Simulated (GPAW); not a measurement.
**Core-hole calculation of the Si K edge in SiO2 (Stishovite, P4_2/mnm)**

Aim: the dependence of the Si K near-edge features of SiO2 (Stishovite, P4_2/mnm) on volume.

Program: GPAW 26.7.0. Level of theory: X-ray absorption from dipole matrix elements to empty bands, plane-wave PAW PBE. Results are calculated unless marked as measured.

## 1. The starting structure

Symmetry: P4_2/mnm, No. 136, tetragonal system. Conventional cell: a = 4.177 Å, b = 4.177 Å, c = 2.665 Å, α = 90.00°, β = 90.00°, γ = 90.00°. Nearest to Si lie 6 O at 1.76 to 1.81 Å. O has 3 Si at 1.76 to 1.81 Å nearest. Farther neighbours and most contacts between anions are not listed.

As a file:

```
Si O
1.0
     4.17730    0.00000    0.00000
     0.00000    4.17730    0.00000
     0.00000    0.00000    2.66520
Si O
2 4
Direct
  0.50000 0.50000 0.50000
  0.00000 0.00000 0.00000
  0.80590 0.19410 0.50000
  0.69410 0.69410 0.00000
  0.19410 0.80590 0.50000
  0.30590 0.30590 0.00000
```

## 2. Ground state of the crystal

The ground state comes first: it tells whether the system has a gap, which decides how the excited electron is treated.

The input, scf.py:

```python
import numpy as np
from ase import Atoms
from ase.parallel import parprint, paropen
from gpaw import GPAW, PW, FermiDirac, Mixer, MixerDif, setup_paths
from gpaw.test import gen
setup_paths.insert(0, '.')
gen('Si', name='nch1s', xcname='PBE', corehole=(1, 0, 0), write_xml=True)
from gpaw.mpi import world
world.barrier()

atoms = Atoms('Si2O4',
    cell=[[4.1773, 0, 0],
     [0, 4.1773, 0],
     [0, 0, 2.6652]],
    scaled_positions=[[0.5, 0.5, 0.5],
     [0, 0, 0],
     [0.8059, 0.1941, 0.5],
     [0.6941, 0.6941, 0],
     [0.1941, 0.8059, 0.5],
     [0.3059, 0.3059, 0]],
    pbc=True)
atoms.calc = calc = GPAW(legacy_gpaw=True, mode=PW(500, force_complex_dtype=True), xc='PBE', setups={0: 'nch1s'},
    kpts={'size': (6, 6, 9), 'gamma': True}, occupations=FermiDirac(0.05),
    charge=0, mixer=Mixer(0.1, 5, 50), maxiter=150,
    convergence={'density': 0.0001, 'eigenstates': 1e-6}, txt='scf.txt')
energy = atoms.get_potential_energy() + calc.get_reference_energy()
ef = calc.get_fermi_level()
out = dict(energy=energy, fermi=ef, forces=atoms.get_forces().tolist())
parprint(f'all-electron energy {energy:.4f} eV, Fermi level {ef:.4f} eV')
ev = np.array([[calc.get_eigenvalues(k, s) for k in range(len(calc.get_ibz_k_points()))] for s in range(calc.get_number_of_spins())])
out['homo'], out['lumo'], out['counts'] = ev[ev < ef].max(), ev[ev > ef].min(), sorted(set((ev < ef).sum((0, 2)).tolist()))
out['filled'] = (ev[:, 0] < ef).sum(1).tolist()
import json
with paropen('out.json', 'w') as f:
    json.dump(out, f)
```

On the command line:

```console
$ OMP_NUM_THREADS=1 mpirun -n 4 gpaw python scf.py
```

Numbers of over 12 decimals in the logs are rounded to 6 here.

The program printed:

```text
Input parameters:
  convergence: {density: 0.0001,
                eigenstates: 1e-06}
  kpts: {gamma: True,
         size: (6, 6, 9)}
  maxiter: 150
  mixer: {backend: pulay,
          beta: 0.1,
          method: separate,
          nmaxold: 5,
          weight: 50}
  mode: {ecut: 500.0,
         force_complex_dtype: True,
         name: pw}
  occupations: {fixmagmom: False,
                name: fermi-dirac,
                width: 0.05}
  setups: {0: nch1s}
  xc: PBE

Initialize ...

[... PAW data sets ...]

Reference energy: -23936.097949  # eV

Spin-paired calculation

[... convergence settings ...]
Symmetries present (total): 8
  [... symmetry matrices ...]

324 k-points: 6 x 6 x 9 Monkhorst-Pack grid + [1/12,1/12,0.000000]
65 k-points in the irreducible part of the Brillouin zone
       k-points in crystal coordinates                weights
   0:     0.00000000    0.00000000    0.00000000          1/324
   1:     0.00000000    0.00000000    0.11111111          2/324
   2:     0.00000000    0.00000000    0.22222222          2/324
   3:     0.00000000    0.00000000    0.33333333          2/324
   4:     0.00000000    0.00000000    0.44444444          2/324
   5:     0.16666667   -0.16666667    0.00000000          2/324
   6:     0.16666667   -0.16666667    0.11111111          4/324
   7:     0.16666667   -0.16666667    0.22222222          4/324
   8:     0.16666667   -0.16666667    0.33333333          4/324
   9:     0.16666667   -0.16666667    0.44444444          4/324
          ...
  64:     0.50000000    0.50000000    0.44444444          2/324

Wave functions: Plane wave expansion
  Cutoff energy: 500.000 eV
  Number of coefficients (min, max): 1164, 1201
  Pulay-stress correction: 0.000000 eV/Ang^3 (de/decut=0.000000)
  Using FFTW library
  Wavefunction extrapolation:
    Improved wavefunction reuse through dual PAW basis

Occupation numbers: Fermi-Dirac:
  width: 0.0500  # eV

Eigensolver
   Davidson(niter=2)

Densities:
  Coarse grid: 24*24*14 grid
  Fine grid: 48*48*28 grid
  Total Charge: 0.000000

Density mixing:
  Method: separate
  Backend: pulay
  Linear mixing parameter: 0.1
  old densities: 5
  Width of damping distribution: 1.1
  Damping of long wavelength oscillations: 50

[... Hamiltonian set-up ...]
Number of atoms: 6
Number of atomic orbitals: 24
Number of bands in calculation: 24
Number of valence electrons: 32
Bands to converge: occupied

... initialized

Initializing position-dependent things.

Density initialized from atomic densities
Creating initial wave functions:
  24 bands from LCAO basis set

Positions:
   0 Si     2.088650    2.088650    1.332600    ( 0.0000,  0.0000,  0.0000)
   1 Si     0.000000    0.000000    0.000000    ( 0.0000,  0.0000,  0.0000)
   2 O      3.366486    0.810814    1.332600    ( 0.0000,  0.0000,  0.0000)
   3 O      2.899464    2.899464    0.000000    ( 0.0000,  0.0000,  0.0000)
   4 O      0.810814    3.366486    1.332600    ( 0.0000,  0.0000,  0.0000)
   5 O      1.277836    1.277836    0.000000    ( 0.0000,  0.0000,  0.0000)

Unit cell:
           periodic     x           y           z      points  spacing
  1. axis:    yes    4.177300    0.000000    0.000000    24     0.1741
  2. axis:    yes    0.000000    4.177300    0.000000    24     0.1741
  3. axis:    yes    0.000000    0.000000    2.665200    14     0.1904

  Lengths:   4.177300   4.177300   2.665200
  Angles:   90.000000  90.000000  90.000000

Effective grid spacing dv^(1/3) = 0.1793

iter:   1   -48.794687
iter:   2   -47.008219   -1.35  -0.78
iter:   3   -44.904641   -1.07  -0.88
iter:   4   -45.259086   -1.80  -1.28
iter:   5   -45.046230   -1.94  -1.52
iter:   6   -45.046236   -4.16  -2.64
iter:   7   -45.046180c  -4.60  -2.74
iter:   8   -45.046095c  -4.47  -2.91
iter:   9   -45.045943c  -5.44  -3.15
iter:  10   -45.046015c  -5.09  -3.44
iter:  11   -45.045929c  -5.40  -3.24
iter:  12   -45.045929c  -7.79c -4.46c

Converged after 12 iterations.

Dipole moment: (0.000000, 0.000000, -0.000000) |e|*Ang

Energy contributions relative to reference atoms: (reference = -23936.097949)

Kinetic:        +42.586799
Potential:      -32.494532
External:        +0.000000
XC:             -55.155733
Entropy (-ST):   -0.000000
Local:           +0.017537
SIC:             +0.000000
--------------------------
Free energy:    -45.045929
Extrapolated:   -45.045929

Showing only first 2 kpts
 Kpt  Band  Eigenvalues  Occupancy
  0    14      7.88082    2.00000
  0    15      8.74498    2.00000
  0    16     14.38199    0.00000
  0    17     15.47919    0.00000

  1    14      7.76940    2.00000
  1    15      8.60745    2.00000
  1    16     14.98350    0.00000
  1    17     16.37229    0.00000

Fermi level: 10.15837

Gap: 5.637 eV
Transition (v -> c):
  (s=0, k=0, n=15, [0.00, 0.00, 0.00]) -> (s=0, k=0, n=16, [0.00, 0.00, 0.00])
No difference between direct/indirect transitions

Forces in eV/Ang:
  0 Si    0.00000    0.00000    0.00000
  1 Si    0.00000    0.00000    0.00000
  2 O    -0.14767    0.14767    0.00000
  3 O     0.14767    0.14767    0.00000
  4 O     0.14767   -0.14767    0.00000
  5 O    -0.14767   -0.14767    0.00000
Scalar-relativistic atomic PBE calculation for Si (Silicon, Z=14)
Core hole in 1s state (1s occupation: 2.0)
450 radial gridpoints.
|------------------------------------------------|
|------------------------------------------------|
[... the atom generator's iteration count ...]

Energy contributions:
-------------------------
Kinetic:     +290.505138
XC:           -20.648327
Potential:   -559.674629
-------------------------
Total:       -289.817817

state      eigenvalue         ekin         rmax
-----------------------------------------------
1s^2.0 :   -65.623113    92.786473        0.073
2s^2.0 :    -5.126087    13.134468        0.455
2p^6.0 :    -3.511732    12.248328        0.388
3s^2.0 :    -0.397334     1.579131        1.789
3p^2.0 :    -0.149969     1.007513        2.155
-----------------------------------------------
(units: Bohr and Hartree)

Generating PAW setup
Kinetic energy of the core from tauc = 285.948705
Cutoffs:
rc(s)=2.000
rc(p)=2.000
rc(d)=2.000
rc(vbar)=1.800
rc(comp)=2.000
rc(nct)=2.000

Kinetic energy of the core states: 285.331851
Charge: 0.0
Core electrons: 10.0
Valence electrons: 4.0
Pseudo-core charge: 0.181389
Shape function alpha=2.500
Pseudo-electron charge 4.411452
state    eigenvalue         norm
--------------------------------
3s(2) :    -0.397334     1.109262
*s    :     0.602666
3p(2) :    -0.149969     1.005769
*p    :     0.850031
*d    :     0.000000
--------------------------------

Diagonalizing with gridspacing h=0.050

state   all-electron     PAW
-------------------------------
3s:      -0.397334    -0.397486
3p:      -0.149969    -0.150100
*d:                    0.031888
*f:                    0.068154
-------------------------------
all-electron energy -23981.1439 eV, Fermi level 10.1584 eV
```

The job ended after 8.2 s (4 MPI ranks of AMD EPYC 9R14 (Zen 4), shared host; peak memory 0.19 GiB).

The mesh shows a gap of 5.64 eV, so the hole is first treated in a charged cell, without the excited electron.

## 3. Supercell without a hole, the energy reference

The photon energy needs a difference of total energies, so the cell and mesh of the coming hole run are first run without a hole.

Changes to scf.py since step 2:

```diff
@@ -10,15 +10,21 @@
 
-atoms = Atoms('Si2O4',
-    cell=[[4.1773, 0, 0],
-     [0, 4.1773, 0],
-     [0, 0, 2.6652]],
-    scaled_positions=[[0.5, 0.5, 0.5],
+atoms = Atoms('Si4O8',
+    cell=[[4.1773, 0, 2.6652],
+     [0, 4.1773, 2.6652],
+     [0, -4.1773, 2.6652]],
+    scaled_positions=[[0.5, 0.25, 0.75],
+     [0.5, 0.75, 0.25],
      [0, 0, 0],
-     [0.8059, 0.1941, 0.5],
-     [0.6941, 0.6941, 0],
-     [0.1941, 0.8059, 0.5],
-     [0.3059, 0.3059, 0]],
+     [0, 0.5, 0.5],
+     [0.8059, 0.9441, 0.75],
+     [0.8059, 0.4441, 0.25],
+     [0.6941, 0, 0.3059],
+     [0.6941, 0.5, 0.8059],
+     [0.1941, 0.5559, 0.75],
+     [0.1941, 0.0559, 0.25],
+     [0.3059, 0, 0.6941],
+     [0.3059, 0.5, 0.1941]],
     pbc=True)
 atoms.calc = calc = GPAW(legacy_gpaw=True, mode=PW(500, force_complex_dtype=True), xc='PBE', setups={0: 'nch1s'},
-    kpts={'size': (6, 6, 9), 'gamma': True}, occupations=FermiDirac(0.05),
+    kpts={'size': (4, 4, 4), 'gamma': True}, occupations=FermiDirac(0.02),
     charge=0, mixer=Mixer(0.1, 5, 50), maxiter=150,
```

The program printed:

```text
Input parameters:
  convergence: {density: 0.0001,
                eigenstates: 1e-06}
  kpts: {gamma: True,
         size: (4, 4, 4)}
  maxiter: 150
  mixer: {backend: pulay,
          beta: 0.1,
          method: separate,
          nmaxold: 5,
          weight: 50}
  mode: {ecut: 500.0,
         force_complex_dtype: True,
         name: pw}
  occupations: {fixmagmom: False,
                name: fermi-dirac,
[...]
--------------------------------
3s(2) :    -0.397334     1.109262
*s    :     0.602666
3p(2) :    -0.149969     1.005769
*p    :     0.850031
*d    :     0.000000
--------------------------------

Diagonalizing with gridspacing h=0.050

state   all-electron     PAW
-------------------------------
3s:      -0.397334    -0.397486
3p:      -0.149969    -0.150100
*d:                    0.031888
*f:                    0.068154
-------------------------------
all-electron energy -47962.2793 eV, Fermi level 9.7582 eV
[key lines of the parts left out:]
Converged after 16 iterations.
Dipole moment: (0.000000, -0.000000, 0.000000) |e|*Ang
Free energy:    -90.083693
Fermi level: 9.75817
```

The job ended after 14 s (4 MPI ranks; peak memory 0.23 GiB).

Reference energy: -47962.279 eV with the cores included.

(Continued in part 2 of 4.)

[Banner, clock and machine lines of the logs are left out without a mark of their own.]

[Logs are printed without paths, hosts, clocks, repeated set-up lines and the standing remarks that a program may print on its own settings, such as how far it seeks lower states.]

[Hosts, paths, dates, database ids (printed as entryN), source tags and the programs' standing remarks are cut or masked in the printed files.]

[Lists of maxima count a maximum above −3 eV only where it reaches 4 % of the highest in the window and stands out from its surroundings by 2 % of it (1.5 % where it reaches 55 %); shoulders and weaker maxima are passed over, and of the rest the first, up to two pre-edge ones and the few strongest are named.]
